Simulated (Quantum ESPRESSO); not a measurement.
Computed results, one entry a study.

### BAs (F-43m): cell and dielectric tensors by ph.x

It takes space group F-43m (No. 216, cubic). Conventional cell: a = 4.780 Å, b = 4.780 Å, c = 4.780 Å, α = 90.00°, β = 90.00°, γ = 90.00°. Nearest to B lie 4 As at 2.07 Å. Nearest to As lie 4 B at 2.07 Å. Farther neighbours are not listed.

```
CELL_PARAMETERS angstrom
0.00000 2.39023 2.39023
2.39023 0.00000 2.39023
2.39023 2.39023 0.00000
ATOMIC_POSITIONS crystal
B 0.00000 0.00000 0.00000
As 0.25000 0.25000 0.25000
```

```yaml
method: Quantum ESPRESSO plane-wave DFT, PBEsol, GBRV 1.5 PBEsol potentials; DFPT dielectric tensors, Born charges and zone-centre modes of the host (and 1 further level or step)
program: Quantum ESPRESSO 7.5
settings_of_one_run: pp set GBRV 1.5 PBEsol, k points 8x8x8 Gamma-centred, cutoff 544.228 eV, 8 bands, potential files As: as_pbesol_v1.uspp.F.UPF, B: b_pbesol_v1.4.uspp.F.UPF, valence As: 5.0, B: 3.0 e, potential kinds As: us, B: us, cell from relaxed with Quantum ESPRESSO at this level in an earlier run
cost: 2 runs, 29 s in all on 4 MPI ranks of Arm Neoverse V1, shared host (the runs of this entry)
electronic_dielectric_constant_mean: 10.32
static_dielectric_constant_mean: 10.41
lowest_optical_mode: 693 cm⁻¹
highest_optical_mode_without_the_long_range_field: 693 cm⁻¹
```

The electrons alone screen by 10.32 on average and the ions raise this to 10.41, so the ions give 1 % of the static constant. All optical modes are real, so the cell is stable against zone-centre distortions; other wavevectors weren't tested.

[Logs are printed without paths, hosts, clocks, repeated set-up lines and the standing remarks that a program may print on its own settings, such as how far it seeks lower states.]

[Hosts, paths, dates, database ids (printed as entryN), source tags and the programs' standing remarks are cut or masked in the printed files.]
